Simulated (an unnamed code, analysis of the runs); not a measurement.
# Scatterers in a linear Al chain, part 2 of 3

Wanted: T(E), conductance and thermopower of the chain with each of a few defects.

unnamed code; DFT PBE, plane waves, PAW; relaxation of a chain's period (the session's first sound run).

So far, conductance of the junction (G₀): step 5 (transmission between the leads, 15 atoms, defect H placed …) 0.947. Also channels at the energy nearest the Fermi level, one spin: step 3 (bands of the perfect wire) 2.

## Step 6: Landauer integrals, 15 atoms

This step: Landauer integrals over the computed T(E), interpolated linearly between its energies (analysis of the runs above).

Conductance and thermopower are moments of T(E) over the thermal window; sliding the window along E stands for a gate that leaves T(E) rigid.

This step gave:

```yaml
conductance_at_300_k_interpolated_from_t_e: 0.9481 G₀
thermopower_at_300_k: -1.512 μV/K
lorenz_number_over_l0: 1.014
```

T(E) held rigid; rough near sharp steps of T(E). The conductance at 300 K by shift of the leads' level:

shift of the leads' level (eV), log10 conductance at 300 K (G₀) and a bar from the least value:
```
    -1.65       -0.3 ######################
    -1.55       -0.2 ########################
    -1.40        0.0 ##########################
    -1.30       -0.3 ######################
    -0.40       -2.0 
    -0.30       -0.9 ##############
    -0.15        0.0 #########################
    -0.05        0.0 ##########################
     0.05        0.0 ##########################
     0.20        0.0 ##########################
     0.30        0.0 ##########################
     0.45        0.0 ##########################
     0.55        0.0 ##########################
     0.70        0.0 ##########################
     0.80        0.0 ##########################
     0.90        0.0 ###########################
     1.05        0.1 ###########################
     1.15        0.1 ###########################
     1.30        0.1 ############################
     1.40        0.2 #############################
     1.55        0.3 ##############################
     1.65        0.3 ##############################
```

T(E) held rigid; rough near sharp steps of T(E). The thermopower at 300 K by shift of the leads' level:

shift of the leads' level (eV), thermopower at 300 K (μV/K) and a bar from the least value:
```
    -1.65        -20 ##########
    -1.55        -21 ##########
    -1.45        -11 ##########
    -1.40          6 ###########
    -1.30        104 ################
    -1.20        369 ##############################
    -0.35       -203 
    -0.30       -167 ##
    -0.20        -65 #######
    -0.10         -3 ##########
     0.00         -2 ###########
     0.05         -3 ###########
     0.15          0 ###########
     0.25          3 ###########
     0.35          1 ###########
     0.40          0 ###########
     0.50         -2 ###########
     0.60         -2 ###########
     0.70         -3 ###########
     0.75         -3 ##########
     0.85         -3 ###########
     0.95         -2 ###########
     1.05         -3 ##########
     1.10         -4 ##########
     1.20         -6 ##########
     1.30         -9 ##########
     1.40        -10 ##########
     1.45         -9 ##########
     1.55         -6 ##########
     1.65         -3 ##########
```

The two levels move by half the bias each and T(E) is held rigid. The current from the zero-bias T(E) by bias:

```
bias (V)  current from the zero-bias T(E) (μA)
   0.000                                     0
   0.100                                  7.37
   0.200                                  14.8
   0.300                                  22.3
   0.400                                  29.2
   0.500                                  34.9
   0.600                                  39.4
   0.700                                  43.4
   0.800                                  47.0
   0.900                                  50.7
   1.000                                  54.3
   1.100                                  58.0
   1.200                                  61.7
   1.300                                  65.4
   1.400                                  69.2
   1.500                                  73.1
   1.600                                  77.1
   1.700                                  81.2
   1.800                                  85.3
   1.900                                  89.5
   2.000                                  93.8
```

By hand, Mott's formula: S = −(π²k²T/3e) d ln T/dE, and π²k²T/3e = 7.33 μV/K × eV at 300 K. The computed T is 0.950 at -0.075 eV and 0.974 at +0.065 eV, so d ln T/dE ≈ 0.180 per eV and S ≈ -1.32 μV/K, against -1.51 from the integrals.

The thermopower is -1.51 μV/K. The Lorenz ratio is 1.01, where the Wiedemann-Franz law gives 1. Moving the level by up to 0.1 eV either way gives -3.4 to 0.45 μV/K.

## Step 7: The open system, 14 atoms, defect one atom moved sideways, not relaxed

This step: DFT PBE, plane waves, PAW; transmission of a junction in a chain (unnamed code).

System of this step: linear Al chain, one atom moved sideways, not relaxed. The cell holds 14 atoms: 14 Al. Cell: a = 7.500 Å, b = 7.500 Å, c = 33.813 Å, α = 90.0°, β = 90.0°, γ = 90.0°. Regions: held atoms, 8 atoms (8 Al); free atoms, 6 atoms (6 Al). Vacuum lies along a and b. The structure's axis is c.

The transmission is computed for this geometry in the same way.

Contents of input.yaml:

```yaml
crystal:
  lattice:
    - [7.5, 0.0, 0.0]
    - [0.0, 7.5, 0.0]
    - [0.0, 0.0, 33.8126998914]
  atoms:
    - { symbol: Al, position: [0.5, 0.5, 0.0] }
    - { symbol: Al, position: [0.5, 0.5, 0.071428571] }
    - { symbol: Al, position: [0.5, 0.5, 0.142857143] }
    - { symbol: Al, position: [0.5, 0.5, 0.214285714] }
    - { symbol: Al, position: [0.5, 0.5, 0.285714286] }
    - { symbol: Al, position: [0.5, 0.5, 0.357142857] }
    - { symbol: Al, position: [0.5, 0.5, 0.428571429] }
    - { symbol: Al, position: [0.66, 0.5, 0.5] }
    - { symbol: Al, position: [0.5, 0.5, 0.571428571] }
    - { symbol: Al, position: [0.5, 0.5, 0.642857143] }
    - { symbol: Al, position: [0.5, 0.5, 0.714285714] }
    - { symbol: Al, position: [0.5, 0.5, 0.785714286] }
    - { symbol: Al, position: [0.5, 0.5, 0.857142857] }
    - { symbol: Al, position: [0.5, 0.5, 0.928571429] }
kpoints:
  mp_grid: { grid: [1, 1, 4] }
scf:
  occupations: { method: fermi_dirac, width: 0.05 }
hamiltonian:
  xc: pbe
output:
  transmission:
    e_range: [-2, 2]
    de: 0.035
    kmesh: [1, 1]
    reduced_basis: true
    leads: [[13, 0]]
  dos: { projected: true, e_range: [-4, 3] }
  write_potential: true
  write_density: true
  volumetric_format: npy
```

Started as:

```console
$ dft run input.yaml --threads 4 --pin off --max-ram 8192MiB --backend cpu --events-out ev --progress --plain --runs-dir out
```

Wall time 17 s (4 threads of Arm Neoverse V2, shared host); peak memory 1.4 GiB.

This step gave:

```
energy at zero smearing                                      : -7497.7413 eV
transmission at the energy nearest the Fermi level, one spin : 1.344
step of the lead's Hamiltonian                               : 8.6 meV
conductance of the junction                                  : 1.332 G₀
```

Table of transmission, one spin by energy, zero at the Fermi level:

```
energy (eV)  transmission, one spin
     -2.000                   0.706
     -1.895                   0.687
     -1.790                   0.665
     -1.685                   0.638
     -1.615                   0.614
     -1.510                   0.565
     -1.405                   0.472
     -1.300                   0.183
     -1.195                       0
     -1.090                       0
     -0.985                       0
     -0.915                       0
     -0.810                       0
     -0.705                       0
     -0.600                       0
     -0.495                       0
     -0.390                       0
     -0.285                   0.565
     -0.215                   0.887
     -0.110                    1.25
     -0.005                    1.34
      0.100                    1.31
      0.205                    1.27
      0.310                    1.27
      0.415                    1.30
      0.485                    1.33
      0.590                    1.38
      0.695                    1.42
      0.800                    1.55
      0.905                    1.89
      1.010                    2.05
      1.115                    2.17
      1.185                    2.24
      1.290                    2.33
      1.395                    2.40
      1.500                    2.45
      1.605                    2.48
      1.640                    2.48
      1.710                    2.46
      1.815                    2.42
      1.885                    2.37
```

Open channels of the lead, one spin against energy, zero at the Fermi level:

```
energy (eV)  open channels of the lead, one spin
      -2.00                                    1
      -1.90                                    1
      -1.79                                    1
      -1.69                                    1
      -1.58                                    1
      -1.48                                    1
      -1.37                                    1
      -1.23                                    0
      -1.12                                    0
      -1.02                                    0
      -0.92                                    0
      -0.81                                    0
      -0.70                                    0
      -0.60                                    0
      -0.49                                    0
      -0.39                                    0
      -0.28                                    2
      -0.18                                    2
      -0.07                                    2
      -0.01                                    2
       0.07                                    2
       0.17                                    2
       0.28                                    2
       0.38                                    2
       0.48                                    2
       0.59                                    2
       0.69                                    2
       0.80                                    3
       0.91                                    3
       1.01                                    3
       1.11                                    3
       1.22                                    3
       1.36                                    3
       1.47                                    3
       1.57                                    3
       1.68                                    3
       1.78                                    3
       1.89                                    3
       1.99                                    3
```

Projected DOS an atom over height of the atomic layer and energy from the Fermi level. Layers: Al Al Al Al Al Al Al Al Al Al Al Al Al Al (hydrogen named only where alone); broadened by a Gaussian of 0.15 eV, since few k-points sample the long cell.

Ten even steps from '0' (0.03 states/eV) to '9' (2.22 states/eV), each cell a mean:
```
33334235324333
53535245425353
34334244424334
34243343433424
53453453543543
55545764675455
88889976799888
77776667666777
11111112111111
00000000000000
00001112111000
00001112111000
11100001000011
11100001000011
00000000000000
00111001001110
00000000000000
11001101011001
10001000001000
00000101010000
01101111111011
00000001000000
```
Columns: height of the atomic layer (Å) from 0 to 31.4; rows upwards: energy from the Fermi level (eV) from -3.98 to 1.47.

The conductance is 1.33 G₀, with 2 channels a spin open in the lead. The lead's Hamiltonian steps by 8.6 meV, which the program lets pass, though it counts in the error estimate.

## Step 8: Conductance and thermopower from T(E), 14 atoms

This step: Landauer integrals over the computed T(E), interpolated linearly between its energies (analysis of the runs above).

This step gave:

* conductance at 300 K, interpolated from T(E): 1.331 G₀
* thermopower at 300 K: -1.156 μV/K
* Lorenz number over L0: 0.9704

T(E) held rigid; rough near sharp steps of T(E). The conductance at 300 K by shift of the leads' level:

```
shift of the leads' level (eV)  conductance at 300 K (G₀)
                         -1.65                      0.625
                         -1.60                      0.606
                         -1.50                      0.553
                         -1.45                      0.511
                         -1.35                      0.338
                         -1.30                      0.184
                         -1.25                     0.0546
                         -0.45                     0.0154
                         -0.40                     0.0844
                         -0.30                      0.502
                         -0.25                      0.723
                         -0.20                      0.937
                         -0.10                       1.24
                         -0.05                       1.31
                          0.05                       1.33
                          0.10                       1.31
                          0.15                       1.29
                          0.25                       1.27
                          0.30                       1.27
                          0.40                       1.30
                          0.45                       1.32
                          0.55                       1.36
                          0.60                       1.38
                          0.65                       1.40
                          0.75                       1.47
                          0.80                       1.58
                          0.90                       1.86
                          0.95                       1.95
                          1.00                       2.03
                          1.10                       2.15
                          1.15                       2.21
                          1.25                       2.30
                          1.30                       2.34
                          1.35                       2.37
                          1.45                       2.43
                          1.50                       2.45
                          1.60                       2.47
                          1.65                       2.47
```

T(E) held rigid; rough near sharp steps of T(E). Thermopower at 300 K against shift of the leads' level:

```
shift of the leads' level (eV)  thermopower at 300 K (μV/K)
                         -1.65                         4.05
                         -1.55                         6.70
                         -1.40                         28.0
                         -1.30                          117
                         -0.45                         -367
                         -0.35                         -116
                         -0.20                        -31.0
                         -0.10                        -11.2
                          0.05                         1.08
                          0.15                         1.87
                          0.30                       -0.678
                          0.40                        -1.94
                          0.55                        -2.28
                          0.65                        -2.28
                          0.80                        -12.6
                          0.90                        -8.62
                          1.05                        -4.31
                          1.15                        -3.33
                          1.30                        -2.35
                          1.40                        -1.73
                          1.55                       -0.628
                          1.65                        0.245
```

The two levels move by half the bias each and T(E) is held rigid. The current from the zero-bias T(E) by bias:

```
bias (V)  current from the zero-bias T(E) (μA)
   0.000                                     0
   0.100                                  10.3
   0.200                                  20.3
   0.300                                  30.0
   0.400                                  38.9
   0.500                                  47.1
   0.600                                  54.4
   0.700                                  60.9
   0.800                                  66.5
   0.900                                  71.7
   1.000                                  76.9
   1.100                                  82.1
   1.200                                  87.5
   1.300                                  92.8
   1.400                                  98.3
   1.500                                   104
   1.600                                   110
   1.700                                   116
   1.800                                   123
   1.900                                   131
   2.000                                   138
```

The thermopower is -1.16 μV/K. The Lorenz ratio is 0.97, where the Wiedemann-Franz law gives 1. Moving the level by up to 0.1 eV either way gives -11 to 2.0 μV/K.

## Step 9: Relaxing the junction, 14 atoms, defect one Al replaced by Cu

This step: DFT PBE, plane waves, PAW; relaxation of a junction in a chain, ends held (unnamed code).

System of this step: linear Al chain, one Al replaced by Cu. The cell holds 14 atoms: 13 Al and 1 Cu. Cell: a = 7.500 Å, b = 7.500 Å, c = 34.011 Å, α = 90.0°, β = 90.0°, γ = 90.0°. Regions: held atoms, 7 atoms (7 Al); free atoms, 7 atoms (6 Al and 1 Cu). Vacuum lies along a and b. The structure's axis is c.

7 atoms at the defect are free to relax, while 7 stay where the perfect chain has them, so that the ends still repeat as a lead.

Contents of input.yaml:

```yaml
crystal:
  lattice:
    - [7.5, 0.0, 0.0]
    - [0.0, 7.5, 0.0]
    - [0.0, 0.0, 34.0106998914]
  atoms:
    - { symbol: Al, position: [0.5, 0.5, 0.0] }
    - { symbol: Al, position: [0.5, 0.5, 0.071012736] }
    - { symbol: Al, position: [0.5, 0.5, 0.142025472] }
    - { symbol: Al, position: [0.5, 0.5, 0.213038208] }
    - { symbol: Al, position: [0.5, 0.5, 0.284050944] }
    - { symbol: Al, position: [0.5, 0.5, 0.35506368] }
    - { symbol: Al, position: [0.5, 0.5, 0.426076415] }
    - { symbol: Cu, position: [0.5, 0.5, 0.5] }
    - { symbol: Al, position: [0.5, 0.5, 0.573923585] }
    - { symbol: Al, position: [0.5, 0.5, 0.64493632] }
    - { symbol: Al, position: [0.5, 0.5, 0.715949056] }
    - { symbol: Al, position: [0.5, 0.5, 0.786961792] }
    - { symbol: Al, position: [0.5, 0.5, 0.857974528] }
    - { symbol: Al, position: [0.5, 0.5, 0.928987264] }
kpoints:
  mp_grid: { grid: [1, 1, 2] }
scf:
  occupations: { method: fermi_dirac, width: 0.05 }
hamiltonian:
  xc: pbe
relax:
  constraints: [{ sites: [0, 1, 2, 3, 11, 12, 13] }]
  f_tol: 0.03
  max_steps: 40
```

Wall time 10 s (4 threads); peak memory 1.6 GiB; 38 s of CPU time.

Step by step:

```
step  energy less that of the first step (eV)  largest force component (eV/Å)
   1                                   0.0000                          1.4807
   2                                  -0.1962                          0.2486
   3                                  -0.2022                          0.0069
   4                                  -0.2022                          0.0074
```

The run keeps the 16 symmetry operations that it works with, so distortions that break them were not tested.

The atoms that moved most (Å):

```
atom     dx     dy      dz  length
 Al7  0.000  0.000   0.153   0.153
 Al9  0.000  0.000  -0.153   0.153
Al10  0.000  0.000  -0.046   0.046
 Al6  0.000  0.000   0.046   0.046
 Al5  0.000  0.000   0.025   0.025
Al11  0.000  0.000  -0.025   0.025
```

Numbers from this step:

| Quantity | Value |
| --- | --- |
| energy at zero smearing | -13586.2419 eV |

The largest force component on a free atom ends at 0.007 eV/Å, under the limit of 0.03. Cu ends nearest to Al at 2.36 Å and Al at 2.36 Å.

(Continued in part 3 of 3.)

[Logs are printed without paths, hosts, clocks, repeated set-up lines and the standing remarks that a program may print on its own settings, such as how far it seeks lower states.]

[Hosts, paths, dates, database ids (printed as entryN), source tags and the programs' standing remarks are cut or masked in the printed files.]
